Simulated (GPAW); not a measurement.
# 2H-TaSe2 monolayer in an electric field, part 2 of 3

How does 2H-TaSe2 monolayer screen a perpendicular field?

GPAW 26.7.0; GPAW, PAW setups; layer in a repeated cell with vacuum, relaxation of atoms and in-plane cell (the session's first sound run).

So far, dipole along the normal (e·Å): step 2 (relaxing the atoms) -1.5e-5; step 3 (the slab's potential) 2.8e-4; step 4 (In a field) -0.0644.

### Step 5. Field on

Level of this step: GPAW, PAW setups; slab in vacuum (GPAW).

The input, run.py:

```python
import json
import numpy as np
from ase import Atoms
from gpaw import GPAW, PW
from gpaw.external import ConstantElectricField

slab = Atoms(
    ['Se', 'Ta', 'Se'],
    positions=[
        [0.00000, 2.00608, 8.00000],
        [-0.00000, -0.00000, 9.67415],
        [0.00000, 2.00608, 11.34832]],
    cell=[[3.47462, -0.0, 0.0], [-1.73731, 3.00911, 0.0], [0.0, 0.0, 19.3483]],
    pbc=[True, True, False])

slab.calc = GPAW(mode=PW(400), xc='PBE', kpts={'size': (9, 9, 1), 'gamma': True},
                 occupations={'name': 'fermi-dirac', 'width': 0.05}, nbands='160%',
                 convergence={'density': 1e-05}, maxiter=200,
                 poissonsolver={'dipolelayer': 'xy'},
                 external=ConstantElectricField(-0.1, [0, 0, 1]),
                 symmetry={'tolerance': 1e-3}, txt='slab.txt')
result = {}
energy = slab.get_potential_energy()
fermi = slab.calc.get_fermi_level()
v = slab.calc.get_electrostatic_potential().mean((0, 1)) - fermi
n = slab.calc.get_pseudo_density().mean((0, 1))
L = slab.cell[2, 2]
z = np.arange(len(v)) * L / len(v)
low, high = slab.positions[:, 2].min(), slab.positions[:, 2].max()
below, above = np.interp([low - 5.8, high + 5.8], z, v)
slopes = [np.interp(x, z, np.gradient(v, z)) for x in (low - 5.8, high + 5.8)]
eps = np.array([[slab.calc.get_eigenvalues(k, s) for k in range(len(slab.calc.get_ibz_k_points()))]
                for s in range(slab.calc.get_number_of_spins())]) - fermi
top, bottom = eps[eps < 0].max(), eps[eps > 0].min()
dipole = slab.get_dipole_moment()[2]
print(f'energy {energy:.4f} eV, Fermi level {fermi:.4f} eV, dipole {dipole:.5f} e A')
print(f'potential 5.8 A off the faces, from the Fermi level: lower {below:.4f} eV, upper {above:.4f} eV')
print(f'slope of the potential there: lower {slopes[0]:.5f}, upper {slopes[1]:.5f} eV/A')
print(f'nearest levels on the mesh: {top:.4f} and {bottom:.4f} eV')
print('magnetic moment', round(slab.get_magnetic_moment(), 3))
result.update(energy=energy, fermi=fermi, dipole=dipole, below=below, above=above, slopes=slopes, edges=[top, bottom],
              z=z.tolist(), v=v.tolist(), n=n.tolist(), positions=slab.positions.tolist(),
              forces=slab.get_forces(apply_constraint=False).tolist(), moments=slab.get_magnetic_moments().tolist())
json.dump(result, open('result.json', 'w'))
```

Command:

```console
$ OMP_NUM_THREADS=1 OPENBLAS_NUM_THREADS=1 python run.py
```

The program printed:

```text
energy -19.2787 eV, Fermi level -1.2600 eV, dipole -0.03220 e A
potential 5.8 A off the faces, from the Fermi level: lower 5.1156 eV, upper 5.6728 eV
slope of the potential there: lower -0.00001, upper 0.00002 eV/A
nearest levels on the mesh: -0.0025 and 0.0181 eV
magnetic moment 0.0
```

Run time: 50 s. Hardware: 1 thread of AMD EPYC 9B14 (Zen 4), shared host; peak memory 0.26 GiB.

Numbers from this step:

- dipole along the normal: -0.03220 e·Å
- levels nearest the Fermi level on the mesh: -0.002456, 0.01806 eV from the Fermi level
- potential below the slab, the applied field's own ramp left out: 5.116 eV from the Fermi level
- potential above the slab, the applied field's own ramp left out: 5.673 eV from the Fermi level

Table of electrostatic potential energy of an electron (without an applied field's), less the Fermi level, planar mean by z:

```
z (Å)  electrostatic potential energy of an electron (without an applied field's), less the Fermi level, planar mean (eV)
  0.0                                                                                                                5.39
  0.5                                                                                                                5.12
  1.0                                                                                                                5.12
  1.5                                                                                                                5.12
  2.0                                                                                                                5.12
  2.5                                                                                                                5.12
  3.0                                                                                                                5.12
  3.5                                                                                                                5.12
  4.0                                                                                                                5.12
  4.5                                                                                                                5.11
  5.0                                                                                                                5.11
  5.5                                                                                                                5.09
  6.0                                                                                                                5.00
  6.5                                                                                                                4.59
  7.0                                                                                                                2.71
  7.5                                                                                                               -5.04
  8.0                                                                                                               -17.8
  8.5                                                                                                               -7.39
  9.0                                                                                                               -6.80
  9.5                                                                                                               -17.3
 10.0                                                                                                               -14.2
 10.5                                                                                                               -5.05
 11.0                                                                                                               -10.7
 11.5                                                                                                               -15.5
 12.0                                                                                                               -1.17
 12.5                                                                                                                4.10
 13.0                                                                                                                5.33
 13.5                                                                                                                5.59
 14.0                                                                                                                5.65
 14.5                                                                                                                5.67
 15.0                                                                                                                5.67
 15.5                                                                                                                5.67
 16.0                                                                                                                5.67
 16.5                                                                                                                5.67
 17.0                                                                                                                5.67
 17.5                                                                                                                5.67
 18.0                                                                                                                5.67
 18.5                                                                                                                5.67
 19.0                                                                                                                5.64
```

The dipole is now -0.0322 e Å, against 2.8e-4 in the run without a field.

### Step 6. Field on

run.py, as its differences from that of step 5:

```diff
@@ -19,3 +19,3 @@
                  poissonsolver={'dipolelayer': 'xy'},
-                 external=ConstantElectricField(-0.1, [0, 0, 1]),
+                 external=ConstantElectricField(-0.05, [0, 0, 1]),
                  symmetry={'tolerance': 1e-3}, txt='slab.txt')
```

The program printed:

```text
energy -19.2775 eV, Fermi level -1.2597 eV, dipole -0.01610 e A
potential 5.8 A off the faces, from the Fermi level: lower 5.2544 eV, upper 5.5331 eV
slope of the potential there: lower -0.00001, upper 0.00001 eV/A
nearest levels on the mesh: -0.0024 and 0.0181 eV
magnetic moment 0.0
```

It took 54 s on 1 thread; peak memory 0.26 GiB.

The electrostatic potential energy of an electron (without an applied field's), less the Fermi level, planar mean by z:

z (Å), electrostatic potential energy of an electron (without an applied field's), less the Fermi level, planar mean (eV) and a bar from the least value:
```
        0        5.4 ##############################
        1        5.3 ##############################
        2        5.3 ##############################
        3        5.3 ##############################
        4        5.3 ##############################
        5        5.2 ##############################
        6        5.1 #############################
        7        2.8 ###########################
        8      -17.7 
        9       -6.8 ##############
       10      -14.3 ####
       11      -10.8 #########
       12       -1.3 #####################
       13        5.2 ##############################
       14        5.5 ##############################
       15        5.5 ##############################
       16        5.5 ##############################
       17        5.5 ##############################
       18        5.5 ##############################
       19        5.5 ##############################
```

### Step 7. Field on

run.py, as its differences from that of step 6:

```diff
@@ -19,3 +19,3 @@
                  poissonsolver={'dipolelayer': 'xy'},
-                 external=ConstantElectricField(-0.05, [0, 0, 1]),
+                 external=ConstantElectricField(0.05, [0, 0, 1]),
                  symmetry={'tolerance': 1e-3}, txt='slab.txt')
```

The program printed:

```text
energy -19.2775 eV, Fermi level -1.2597 eV, dipole 0.01610 e A
potential 5.8 A off the faces, from the Fermi level: lower 5.5330 eV, upper 5.2545 eV
slope of the potential there: lower -0.00001, upper 0.00001 eV/A
nearest levels on the mesh: -0.0024 and 0.0181 eV
magnetic moment 0.0
```

The job ended after 50 s (1 thread; peak memory 0.26 GiB).

### Step 8. In a field

run.py, as its differences from that of step 7:

```diff
@@ -19,3 +19,3 @@
                  poissonsolver={'dipolelayer': 'xy'},
-                 external=ConstantElectricField(0.05, [0, 0, 1]),
+                 external=ConstantElectricField(0.1, [0, 0, 1]),
                  symmetry={'tolerance': 1e-3}, txt='slab.txt')
```

The program printed:

```text
energy -19.2787 eV, Fermi level -1.2600 eV, dipole 0.03219 e A
potential 5.8 A off the faces, from the Fermi level: lower 5.6728 eV, upper 5.1156 eV
slope of the potential there: lower -0.00002, upper 0.00001 eV/A
nearest levels on the mesh: -0.0025 and 0.0181 eV
magnetic moment 0.0
```

Wall time 50 s (1 thread); peak memory 0.26 GiB.

Electrostatic potential energy of an electron (without an applied field's), less the Fermi level, planar mean against z:

```
z (Å)  electrostatic potential energy of an electron (without an applied field's), less the Fermi level, planar mean (eV)
    0                                                                                                                5.39
    1                                                                                                                5.67
    2                                                                                                                5.67
    3                                                                                                                5.67
    4                                                                                                                5.67
    5                                                                                                                5.67
    6                                                                                                                5.55
    7                                                                                                                3.20
    8                                                                                                               -17.4
    9                                                                                                               -6.67
   10                                                                                                               -14.3
   11                                                                                                               -11.0
   12                                                                                                               -1.61
   13                                                                                                                4.79
   14                                                                                                                5.10
   15                                                                                                                5.11
   16                                                                                                                5.12
   17                                                                                                                5.12
   18                                                                                                                5.12
   19                                                                                                                5.15
```

The dipole is now 0.0322 e Å, against 2.8e-4 in the run without a field.

### Step 9. Field on

run.py, as its differences from that of step 8:

```diff
@@ -19,3 +19,3 @@
                  poissonsolver={'dipolelayer': 'xy'},
-                 external=ConstantElectricField(0.1, [0, 0, 1]),
+                 external=ConstantElectricField(0.2, [0, 0, 1]),
                  symmetry={'tolerance': 1e-3}, txt='slab.txt')
```

The program printed:

```text
energy -19.2835 eV, Fermi level -1.2612 eV, dipole 0.06440 e A
potential 5.8 A off the faces, from the Fermi level: lower 5.9533 eV, upper 4.8388 eV
slope of the potential there: lower -0.00002, upper 0.00001 eV/A
nearest levels on the mesh: -0.0025 and 0.0181 eV
magnetic moment 0.0
```

Elapsed: 51 s, on 1 thread; peak memory 0.26 GiB.

Table of electrostatic potential energy of an electron (without an applied field's), less the Fermi level, planar mean by z:

| z (Å) | electrostatic potential energy of an electron (without an applied field's), less the Fermi level, planar mean (eV) |
| --- | --- |
| 0.0 | 5.40 |
| 0.5 | 5.95 |
| 1.0 | 5.95 |
| 1.5 | 5.95 |
| 2.0 | 5.95 |
| 2.5 | 5.95 |
| 3.0 | 5.95 |
| 3.5 | 5.95 |
| 4.0 | 5.95 |
| 4.5 | 5.95 |
| 5.0 | 5.95 |
| 5.5 | 5.92 |
| 6.0 | 5.82 |
| 6.5 | 5.38 |
| 7.0 | 3.44 |
| 7.5 | -4.42 |
| 8.0 | -17.3 |
| 8.5 | -7.04 |
| 9.0 | -6.61 |
| 9.5 | -17.3 |
| 10.0 | -14.3 |
| 10.5 | -5.29 |
| 11.0 | -11.1 |
| 11.5 | -16.0 |
| 12.0 | -1.83 |
| 12.5 | 3.34 |
| 13.0 | 4.52 |
| 13.5 | 4.77 |
| 14.0 | 4.82 |
| 14.5 | 4.84 |
| 15.0 | 4.84 |
| 15.5 | 4.84 |
| 16.0 | 4.84 |
| 16.5 | 4.84 |
| 17.0 | 4.84 |
| 17.5 | 4.84 |
| 18.0 | 4.84 |
| 18.5 | 4.84 |
| 19.0 | 4.91 |

The dipole is now 0.0644 e Å, against 2.8e-4 in the run without a field.

[end of part 2 of 3]

[Logs are printed without paths, hosts, clocks, repeated set-up lines and the standing remarks that a program may print on its own settings, such as how far it seeks lower states.]

[Hosts, paths, dates, database ids (printed as entryN), source tags and the programs' standing remarks are cut or masked in the printed files.]
